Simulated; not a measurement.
# Quasiparticle gap of PtSe2/PtSe2 (aligned bilayer)

Aim: the quasiparticle gap of PtSe2/PtSe2 (aligned bilayer), starting from HSE06.

Calculated with the unnamed code; HSE06, then G0W0 on it, plane waves, PAW.

In doubt: masses and optical values from hybrid runs of this build are listed as unsure (step 3), which bears on the screening that GW takes from such a start.

**1. The structure**

The cell holds 6 atoms: 2 Pt and 4 Se. Its edges and angles: a = 3.740 Å, b = 3.740 Å, c = 39.500 Å, α = 90.0°, β = 90.0°, γ = 120.0°. It derives from Pt1Se2. Regions: layer 1 (PtSe2), 3 atoms (1 Pt and 2 Se); layer 2 (PtSe2), 3 atoms (1 Pt and 2 Se). Vacuum lies along c.

The structure was relaxed with PBE-D3(BJ) (ions only). The runs that relaxed it are not among those shown. Spin-orbit coupling is left out unless a step names it. The Coulomb interaction is cut off across the vacuum.

**2. HSE06 levels on the mesh and at the corners of the zone**

The screened hybrid is the usual rung above semilocal functionals: a quarter of exact exchange, cut off beyond a few ångström.

This step: DFT, HSE06, plane waves, PAW; PAW set soft_1.

Input file input.yaml:

```yaml
crystal:
  lattice:
    - [3.74, 0.0, 0.0]
    - [-1.87, 3.2389350102, 0.0]
    - [0.0, 0.0, 39.5]
  atoms:
    - { symbol: Pt, position: [0.0, 0.0, 0.4300956978] }
    - { symbol: Se, position: [0.3333333333, 0.6666666667, 0.4630343396] }
    - { symbol: Se, position: [0.6666666667, 0.3333333333, 0.3969395353] }
    - { symbol: Pt, position: [0.3333333333, 0.6666666667, 0.5699043022] }
    - { symbol: Se, position: [0.6666666667, 0.3333333333, 0.6030604647] }
    - { symbol: Se, position: [0.0, 0.0, 0.5369656604] }
  periodic: [true, true, false]
kpoints:
  mp_grid: { grid: [6, 6, 1] }
  band_path:
    path:
      - [0.0, 0.0, 0.0]
      - [0.5, 0.0, 0.0]
      - [0.3333333333, 0.3333333333, 0.0]
      - [0.0666666667, 0.0666666667, 0.0]
      - [0.25, 0.0, 0.0]
      - [0.2, 0.0, 0.0]
    npoints: 1
hamiltonian:
  xc: hse06
  pseudopotentials: { kind: paw, paw: { folder: soft_1 } }
scf:
  occupations: { method: fixed }
  n_extra_bands: 6
output:
  eigenvalues: true
```

Started as:

```sh
$ dft run input.yaml --threads 32 --pin off --max-ram 82944MiB --backend cuda --events-out ev --progress --plain --runs-dir out --devices 1 --max-vram 78GiB
```

Numbers of over 12 decimals in the logs are rounded to 6 here.

Output:

```text
scf.n_extra_bands = 6 over 50 filled bands (N_el = 100.0): the run solves 56 bands
GPUs: using 1 of 1 available (devices: 1).
Engine: dft, aarch64-unknown-linux-gnu
Pseudopotentials: kind: paw
Pseudopotential: Pt, paw, valence charge 18, recommended cutoff 420 eV (normal), soft_1/Pt.paw
Pseudopotential: Se, paw, valence charge 16, recommended cutoff 420 eV (normal), soft_1/Se.paw
Functional definition: HSE06
  parameter a = 0.25
  parameter omega = 0.11/bohr
  exchange = pbe_x - a*pbe_x_sr(omega) + a*exact_x_sr(omega)
  correlation = pbe_c
davidson cushion auto → on  (no smearing: the cushion is to keep the highest requested band from converging to the state above it; pin scf.eigensolver.cushion to override)
[...]
Crystal: 6 atoms, lattice volume = 478.488 Å³
Basis set: ecut = 420 eV, 9409 PW (Γ)
Bands: 56, of which v1, the nominal top of the filled ones, is band 50 counted from 1 (49 counted from 0)
Symmetry: 12 space group operations
Space group: P-3m1 (ITA 164), of the structure as read, at distance tolerance 7.8e-5 Å
k-points: 7 of 36
Non-local potential: Pt, projectors of the file, l = 0: 3, l = 1: 2, l = 2: 2, l = 3: 1
Non-local potential: Se, projectors of the file, l = 0: 2, l = 1: 2, l = 2: 3, l = 3: 1
PAW form: soft (Blöchl's): semilocal exchange-correlation on the pseudo side does not see the compensation charge
PAW frozen core: Pt, regenerated for the run's functional, and the local potential with it (the file was generated under x = pbe(κ = 0.804, μ = 0.219515), c = pbe(β = 0.066725))
PAW frozen core: Se, regenerated for the run's functional, and the local potential with it (the file was generated under x = pbe(κ = 0.804, μ = 0.219515), c = pbe(β = 0.066725))
PAW one-centre angular grid: Pt, 590 points (default); XC on 64 Gauss nodes
PAW one-centre angular grid: Se, 590 points (default); XC on 64 Gauss nodes
Initial density: superposition of atomic densities (neutral atoms: chi_scale 0, normalization atom)
Initial wavefunctions: pseudopotential atomic-orbital guess
[...]
Functional: x = pbe(κ = 0.804, μ = 0.219515), c = pbe(β = 0.066725), warm-up for x = pbe(κ = 0.804, μ = 0.219515) + 0.25 (exact − pbe) at short range (hse, ω = 0.207870 Å⁻¹), c = pbe(β = 0.066725); HSE06 as pw.x's `hse` composes it (authors' and Libxc's form: `xc: wpbeh`)
iter 1 solved again at ethr=8.89e-3 eV; its pass at ethr=1.00e-1 eV (dr2=8.89e0 eV) is discarded
SCF iter   1: F=—  HF=-46929.767766 eV  |F-HF|=—  |Δ(HF+E_count)|=         —  Δρ=4.15e-2  dr2=9.25e0  ethr=8.89e-3  ⟨swp⟩=4.4  Hψ=2010  notcnv=0
preconditioner: auto → none  [insulator: Δε(μ)=1.269 eV  Ē_g=7.987 eV  n_scr=92 (ndim 8)  ℏωp=11.3 eV  f_vac=0.707]
SCF iter   2: F=—  HF=-46931.547320 eV  |F-HF|=—  |Δ(HF+E_count)|=    1.78e0  Δρ=4.08e-2  dr2=1.76e1  ethr=8.89e-3  ⟨swp⟩=4.1  Hψ=1091  notcnv=0
[...]
SCF iter   8: F=-46928.091942 eV  HF=-46928.091991 eV  |F-HF|=4.91e-5  |Δ(HF+E_count)|=   1.03e-4  Δρ=1.45e-4  dr2=7.68e-5  ethr=1.03e-7  ⟨swp⟩=4.7  Hψ=1443  notcnv=0
SCF 1 stopped early in 8 iterations: F = -46928.091942 eV  dr2 = 7.68e-5
  greatest PAW one-centre occupation: 1.000 electrons in one spin orbital (limit 2), on the Pt atom at site 3 (counted from 0), in its partial waves of l = 0
[...]
Exchange kernel: α = 0.2500, screened, ω = 0.2079 Å⁻¹, Wigner–Seitz truncation, v(0) = 1046.5441 eV·Å³, q-mesh 6×6×1, nearest image of the exchange supercell L = 22.44 Å, pair-density grid 18×18×180, without the augmentation charges, whose exchange is taken in its separable form by FFT convolution over the k-point mesh (sized by the pseudopotential files, 24×24×270 at the most), smooth part of the exact exchange by density-matrix convolution in up to 10.80 GiB of GPU memory as planned if the GPU has room (build and FFT work areas not counted)
Frozen-core exchange: fock
SCF iter   1: F=—  HF=-46938.343563 eV  |F-HF|=—  |Δ(HF+E_count)|=         —  Δρ=3.25e-3  dr2=2.14e-2  ethr=7.68e-7  ⟨swp⟩=12.7  Hψ=2135  notcnv=0
preconditioner: auto → none  [insulator: Δε(μ)=1.453 eV  Ē_g=9.284 eV  n_scr=92 (ndim 8)  ℏωp=11.3 eV  f_vac=0.711]
SCF iter   2: F=—  HF=-46938.324625 eV  |F-HF|=—  |Δ(HF+E_count)|=   1.89e-2  Δρ=1.41e-3  dr2=9.08e-3  ethr=7.68e-7  ⟨swp⟩=4.0  Hψ=1482  notcnv=0
[...]
SCF iter   8: F=-46938.354120 eV  HF=-46938.354123 eV  |F-HF|=3.73e-6  |Δ(HF+E_count)|=   5.25e-5  Δρ=1.24e-5  dr2=1.48e-5  ethr=3.63e-9  ⟨swp⟩=4.3  Hψ=1317  notcnv=0
SCF 2 stopped early in 8 iterations: F = -46938.354120 eV  dr2 = 1.48e-5
hybrid outer 1: dexx = +3.802e-2 eV, tail = 3.72e-4 eV
[...]
Exchange kernel: α = 0.2500, screened, ω = 0.2079 Å⁻¹, Wigner–Seitz truncation, v(0) = 1046.5441 eV·Å³, q-mesh 6×6×1, nearest image of the exchange supercell L = 22.44 Å, pair-density grid 18×18×180, without the augmentation charges, whose exchange is taken in its separable form by FFT convolution over the k-point mesh (sized by the pseudopotential files, 24×24×270 at the most), smooth part of the exact exchange by density-matrix convolution in up to 10.80 GiB of GPU memory as planned if the GPU has room (build and FFT work areas not counted)
Frozen-core exchange: fock
SCF iter   1: F=—  HF=-46938.355106 eV  |F-HF|=—  |Δ(HF+E_count)|=         —  Δρ=6.28e-5  dr2=3.46e-5  ethr=1.86e-6  ⟨swp⟩=3.4  Hψ=886  notcnv=0
[...]
SCF iter   2: F=—  HF=-46938.355118 eV  |F-HF|=—  |Δ(HF+E_count)|=   1.23e-5  Δρ=3.62e-5  dr2=5.66e-5  ethr=2.69e-8  ⟨swp⟩=4.0  Hψ=1411  notcnv=0
iter 3 solved again at ethr=4.77e-10 eV; its pass at ethr=2.69e-8 eV (dr2=4.77e-7 eV) is discarded
SCF iter   3: F=—  HF=-46938.355113 eV  |F-HF|=—  |Δ(HF+E_count)|=   5.03e-6  Δρ=1.58e-5  dr2=1.47e-6  ethr=4.77e-10  ⟨swp⟩=3.9  Hψ=1903  notcnv=0
SCF iter   4: F=—  HF=-46938.355119 eV  |F-HF|=—  |Δ(HF+E_count)|=   5.55e-6  Δρ=8.71e-6  dr2=4.64e-7  ethr=4.77e-10  ⟨swp⟩=5.4  Hψ=1341  notcnv=0  defer=4
SCF iter   5: F=—  HF=-46938.355119 eV  |F-HF|=—  |Δ(HF+E_count)|=   1.62e-7  Δρ=2.55e-6  dr2=1.02e-7  ethr=3.88e-10  ⟨swp⟩=3.0  Hψ=1116  notcnv=0
SCF iter   6: F=-46938.355119 eV  HF=-46938.355119 eV  |F-HF|=1.56e-9  |Δ(HF+E_count)|=   1.55e-8  Δρ=1.34e-6  dr2=4.05e-8  ethr=6.23e-11  ⟨swp⟩=3.4  Hψ=1038  notcnv=0
SCF 3 converged in 6 iterations: F = -46938.355119 eV  dr2 = 4.05e-8
hybrid outer 2: dexx = +7.988e-6 eV, tail = 2.81e-7 eV, Δε = 4.14e-3 eV (about 1.78e-4 eV left of the loop's levels)
[...]
NSCF: frozen V_eff on 6 k-points
hybrid SCF converged: 2 outer / 14 inner (+8 warm-up), last move |dexx| = 7.99e-6 eV, tail = 2.81e-7 eV
Stability not checked: this state was not tested for a lower state beside it, because the functional holds exact exchange (a hybrid, or Hartree-Fock), whose exchange loop this test does not read (fock_operator; see scf.lower_state_search)
Free energy (F): -46938.355120 eV
Frozen-core exchange: fock
Harris-Foulkes:  -46938.355120 eV  (|F-HF|=1.56e-9)
Internal energy: -46938.355120 eV  (E = F + TS)
E sigma→0 (E₀):  -46938.355120 eV
Fermi energy:    -5.698448 eV
--- Per-component energies (eV) ---
  E_band       = -3983.524895
  E_kinetic    = 1628.810375
  E_local      = -496122.372600  (includes V_loc(G=0)·N_el)
  E_nonlocal   = -1011.926778
  E_hartree    = 247046.435617
  E_xc         = -645.226674
  E_vxc        = -719.120003  (∫ρ·V_xc dr)
  E_exx        = -400.168400  (= α·E_x^exact, valence–valence)
  E_paw        = -27247.852562  (= ΣΔE_a)
  E_vpaw       = -1051.443995  (= ΣTr[D̂ρ^β])
  E_aug_tail   = 0.000728  (compensation charges beyond the density's cutoff)
  E_ewald      = 229822.285338
  E_core_change = -8.340164  (= ΣΔE_core)
  E_smearing   = -0.000000  (= −TS)
  E_closure    = -0.000000  (closes the sum)
  Σ components = -46938.355120   (vs F -46938.355120, Δ=-1.46e-11)
--- Band table (eV; the first three rows and the last of 7) ---
  k-point 0: bands = [... 46 lower, -6.3081, -6.1503, -6.1503, -5.8700, -2.6759, -2.6759, -2.5372, -2.5372, ... 2 higher]
  k-point 1: bands = [... 46 lower, -6.4899, -6.4631, -6.3065, -5.6984, -4.0425, -3.7355, -3.0238, -2.7907, ... 2 higher]
  k-point 2: bands = [... 46 lower, -7.4052, -7.2254, -7.1382, -6.6778, -4.0994, -3.3517, -3.1105, -2.7643, ... 2 higher]
  k-point 6: bands = [... 46 lower, -7.7050, -7.5955, -7.5489, -7.5489, -4.1836, -3.7762, -3.7762, -3.3679, ... 2 higher]
  the weakly bound empty levels are not read free of the cell's end (exact_exchange)
```

Run time: 15 s. Hardware: 1 × NVIDIA GB200 (shared by 2 runs) with 32 threads of Arm Neoverse V2, shared host; peak memory 2.6 GiB.

In the SCF lines HF is the Harris–Foulkes energy and dr2 the Hartree energy of the density residual, in eV; the loop may stop once dr2 is under the threshold and the program's other checks hold. Hψ counts applications of the Hamiltonian.

This step gave:

* gap: 1.145 eV
* valence top at: k = (0.067, 0.067, 0.000)
* conduction bottom at: k = (0.250, 0.000, 0.000)
* least direct gap: 1.626 eV
* cell height: 39.5 Å
* thickness between outer atoms: 8.142 Å
* ionisation potential (top face): 5.582 eV
* electron affinity (top face): 4.436 eV
* exact-exchange fraction: 0.25

The gap is indirect, with the least direct gap 0.48 eV higher.

**3. G0W0 on the 6×6×1 mesh**

Now the one-shot GW correction: screening in the RPA, then the self-energy of the levels asked for. This step takes PAW set soft_1 files.

This step: G0W0 on HSE06, plane waves, PAW; PAW set soft_1.

input.yaml, the sections that differ from step 2:

```yaml
kpoints:
  mp_grid: { grid: [6, 6, 1] }
scf:
  occupations: { method: fixed }
gw:
  n_empty_bands: 127
  ecut_chi: 31
  qp_bands: [v2, c2]
  qp_kpoints: band_edges
  screening: { model: contour_deformation }
# crystal, hamiltonian: as in step 2
# output: removed
```

Output:

```text
GPUs: using 1 of 1 available (devices: 1).
[...]
Crystal: 6 atoms, lattice volume = 478.488 Å³
Basis set: ecut = 420 eV, 9409 PW (Γ)
Bands: 60, of which v1, the nominal top of the filled ones, is band 50 counted from 1 (49 counted from 0)
[... 1 set-up line as in the run before ...]
[...]
k-points: 7 of 36
[...]
SCF iter   2: F=—  HF=-46931.598148 eV  |F-HF|=—  |Δ(HF+E_count)|=    1.81e0  Δρ=4.11e-2  dr2=1.78e1  ethr=9.10e-3  ⟨swp⟩=4.0  Hψ=1179  notcnv=0
[...]
SCF iter   8: F=-46928.091940 eV  HF=-46928.091990 eV  |F-HF|=5.00e-5  |Δ(HF+E_count)|=   8.24e-5  Δρ=1.39e-4  dr2=7.71e-5  ethr=1.05e-7  ⟨swp⟩=4.6  Hψ=1514  notcnv=0
SCF 1 stopped early in 8 iterations: F = -46928.091940 eV  dr2 = 7.71e-5
[...]
Frozen-core exchange: fock
SCF iter   1: F=—  HF=-46938.345583 eV  |F-HF|=—  |Δ(HF+E_count)|=         —  Δρ=3.28e-3  dr2=2.15e-2  ethr=7.71e-7  ⟨swp⟩=13.0  Hψ=2357  notcnv=0
[...]
SCF iter   2: F=—  HF=-46938.326553 eV  |F-HF|=—  |Δ(HF+E_count)|=   1.90e-2  Δρ=1.42e-3  dr2=8.97e-3  ethr=7.71e-7  ⟨swp⟩=4.0  Hψ=1575  notcnv=0
[...]
hybrid outer 1: dexx = +3.546e-2 eV, tail = 3.52e-4 eV
[...]
SCF 3 converged in 6 iterations: F = -46938.355119 eV  dr2 = 3.93e-8
[...]
k-point 2: bands = [... 46 lower, -7.4052, -7.2255, -7.1382, -6.6778, -4.0994, -3.3517, -3.1105, -2.7643]
  k-point 6: bands = [... 46 lower, -7.7050, -7.5956, -7.5489, -7.5489, -4.1836, -3.7762, -3.7762, -3.3679]
  the weakly bound empty levels are not read free of the cell's end (exact_exchange)
  guard bands above this table: 6 of the run's 60 bands. The solve was not asked for them (output.publish_guard_bands: true or output.eigenvalues: true publishes all)
--- G₀W₀: contour deformation, 7 samples at zero and on the imaginary axis and 1 off it, 36 q-points, 127 empty bands' worth ---
  eigenvalues of the whole cell's RPA ε∞ on this k-mesh (on a slab, of 1 + 4πα/V) = 1.2360, 4.6862, 4.6862; static W/v taken at q = 0 is 0.389124
  gw.qp_kpoints: band_edges: 6 of 7 stored k-points solved, in 1 pass; an edge of the gap read off the rows below is read off those points alone
    valence top: of the k-points left out ik 3 came nearest to being solved in a further pass, in band 50 (counted from 1, as in the quasiparticle table): it holds the edge there only if its correction is more favourable than any solved in that band by at least 1.640 eV; those differ by 0.222 eV
    conduction bottom: of the k-points left out ik 3 came nearest to being solved in a further pass, in band 51 (counted from 1, as in the quasiparticle table): it holds the edge there only if its correction is more favourable than any solved in that band by at least 0.773 eV; those differ by 0.130 eV
    ik  band        ε_KS         Σx   Σc(E_QP)       V_xc       Z   E_QP_lin       E_QP  E_QP is
     0    49     -6.1503   -17.6626     1.7795   -16.4707  0.7616    -5.5698    -5.5628  root
     0    50     -5.8700   -16.6255     1.5649   -15.5577  0.7595    -5.3779    -5.3729  root
     0    51     -2.6759   -16.8394    -2.4258   -20.2442  0.7375    -1.6579    -1.6968  root
     0    52     -2.6759   -16.8394    -2.4258   -20.2442  0.7375    -1.6579    -1.6968  root
     1    49     -6.3065   -19.0805     2.0766   -17.6280  0.7607    -5.6905    -5.6824  root
     1    50     -5.6985   -18.3351     1.7857   -17.1553  0.7621    -5.0993    -5.0925  root
     1    51     -4.0425   -15.8268    -2.1402   -18.8719  0.7684    -3.1136    -3.1376  root
     1    52     -3.7355   -15.9248    -2.2189   -19.0743  0.7630    -2.7747    -2.8049  root
     2    49     -7.1382   -19.2616     2.4085   -17.3872  0.7381    -6.6122    -6.6041  root
     2    50     -6.6778   -18.5292     2.2116   -16.8602  0.7494    -6.1424    -6.1352  root
     2    51     -4.0994   -16.6988    -2.2060   -19.8433  0.7650    -3.1347    -3.1610  root
     2    52     -3.3517   -16.0755    -2.4512   -19.4636  0.7508    -2.3818    -2.4148  root
     4    49     -6.3672   -17.9562     2.0444   -16.4390  0.7538    -5.8463    -5.8400  root
     4    50     -6.2370   -19.5707     2.1804   -18.0038  0.7570    -5.6315    -5.6235  root
     4    51     -4.0695   -15.0950    -2.2590   -18.2224  0.7659    -3.1789    -3.2010  root
     4    52     -3.9109   -16.3031    -2.3180   -19.5710  0.7631    -2.9321    -2.9611  root
     5    49     -7.1795   -21.8700     2.8852   -19.6308  0.7417    -6.5445    -6.5334  root
     5    50     -6.9754   -20.0850     2.5425   -18.1425  0.7467    -6.3849    -6.3755  root
     5    51     -4.1035   -15.2930    -2.2803   -18.4360  0.7649    -3.2189    -3.2408  root
     5    52     -3.5400   -15.9845    -2.5507   -19.4559  0.7543    -2.5835    -2.6193  root
     6    49     -7.5489   -23.4718     3.2730   -20.9181  0.7361    -6.8442    -6.8295  root
     6    50     -7.5489   -23.4718     3.2730   -20.9181  0.7361    -6.8442    -6.8295  root
     6    51     -4.1836   -15.0457    -2.3804   -18.2749  0.7649    -3.3140    -3.3348  root
     6    52     -3.7762   -15.6554    -2.4893   -19.0532  0.7572    -2.8390    -2.8677  root
```

It took 20 s on 1 × NVIDIA GB200 (shared by 2 runs) with 32 threads; peak memory 2.5 GiB.

This step gave:

```
bands summed                                 : 177
plane waves in the screening matrix          : 197
q-points in the mesh                         : 36
G0W0 gap on the mesh                         : 1.758 eV
k of the valence top                         : 0, 0.1667, 0
k of the conduction bottom                   : 0.3333, 0.3333, 0
starting gap on the mesh                     : 1.515 eV
Z at the valence top                         : 0.7621
Z at the conduction bottom                   : 0.7649
least direct G0W0 gap on the computed points : 1.955 eV
```

The gap on the mesh goes from 1.51 eV to 1.76 eV, a correction of +0.24 eV. Between the two edge states, bare exchange in place of the xc potential would open the gap by 4.41 eV, and correlation takes back 4.17 eV. The start differs from the 1.15 eV found before because this mesh misses an edge.

Limits: finite bands, cutoff and mesh; coarse mesh for a sheet; no spin polarisation; d states lean on the start; no spin-orbit coupling. v1 is the top filled band, c1 the lowest empty one. Levels before and after the correction, in eV, zero at the valence-band top of each column:

```tsv
	conduction bottom	valence top
HSE06	1.51	0.00
G0W0	1.76	0.00
```

```tsv
	level	occupation	energy (eV)
HSE06	(0 0.167 0) v2	2	-0.608
HSE06	(0 0.167 0) v1	2	0.000
HSE06	(0 0.167 0) c1	0	1.656
HSE06	(0 0.167 0) c2	0	1.963
HSE06	(0.333 0.333 0) v2-v1	2	-1.850
HSE06	(0.333 0.333 0) c1	0	1.515
HSE06	(0.333 0.333 0) c2	0	1.922
G0W0	(0 0.167 0) v2	2	-0.590
G0W0	(0 0.167 0) v1	2	0.000
G0W0	(0 0.167 0) c1	0	1.955
G0W0	(0 0.167 0) c2	0	2.288
G0W0	(0.333 0.333 0) v2-v1	2	-1.737
G0W0	(0.333 0.333 0) c1	0	1.758
G0W0	(0.333 0.333 0) c2	0	2.225
```

How the two edges are built up, in eV (the quasiparticle level is the starting level plus Σx plus Σc less Vxc):

```tsv
run	edge	start	Σx	Σc	Vxc	Z	QP
G0W0	valence top	-5.70	-18.34	1.79	-17.16	0.76	-5.09
G0W0	conduction bottom	-4.18	-15.05	-2.38	-18.27	0.76	-3.33
```

For a hybrid start, Vxc holds its share of exact exchange.

**4. Summary of results**

| Item | Value |
| --- | --- |
| HSE06 gap | 1.15 eV, indirect |
| G0W0 gap on the mesh | 1.76 eV, from k = (0.000, 0.167, 0.000) to k = (0.333, 0.333, 0.000) |
| GW settings | 6×6×1 mesh, 127 empty bands, screening to 31 eV, PAW set soft_1 files |
| known limits | not at the basis limit; coarse mesh for a sheet; no spin polarisation; d states lean on the start; no spin-orbit coupling |

What this shows: The starting gap on the GW mesh lies 0.37 eV above that of the first step, which used other files or more points, so the gap over the zone is lower by roughly that much. G0W0 changes the gap by +0.24 eV, from 1.51 eV to 1.76 eV on the mesh: the valence edge shifts by +0.61 eV and the conduction edge by +0.85 eV on the run's own scale; in a sheet such absolute shifts are far from their band limit. Z is 0.76 and 0.76 at the edges, as usual for well-defined quasiparticles. Bands and cutoff are finite, so the gap is not at the basis limit. The miss can reach some tenths of an eV and take either sign; the mesh is an error of its own. Mesh or cutoff lie under what a gap needs, so these runs test behaviour and cost; their gaps are not to be quoted. The mesh in the plane is coarse for a sheet; gap and any exciton binding can still move on denser ones. The runs have no spin polarisation. For a closed low-spin shell that is the natural state; where a d or f shell is open it is a constraint, and the gap is then not the crystal's own. With d states at the gap, one-shot GW leans hard on its start. The many-body steps are scalar-relativistic: spin-orbit coupling is not in them.

[Paths, hosts, dates, memory and timing lines, banners, echoed tables and standing remarks are left out of the program output.]

[Logs are printed without paths, hosts, clocks, repeated set-up lines and the standing remarks that a program may print on its own settings, such as how far it seeks lower states.]

[Runs of the session that timed out or met a known fault of the program may be left out.]

[Cells called generated may have been cut or substituted from an entry of the Crystallography Open Database or the Materials Project.]

[Hosts, paths, dates, database ids (printed as entryN), source tags and the programs' standing remarks are cut or masked in the printed files.]
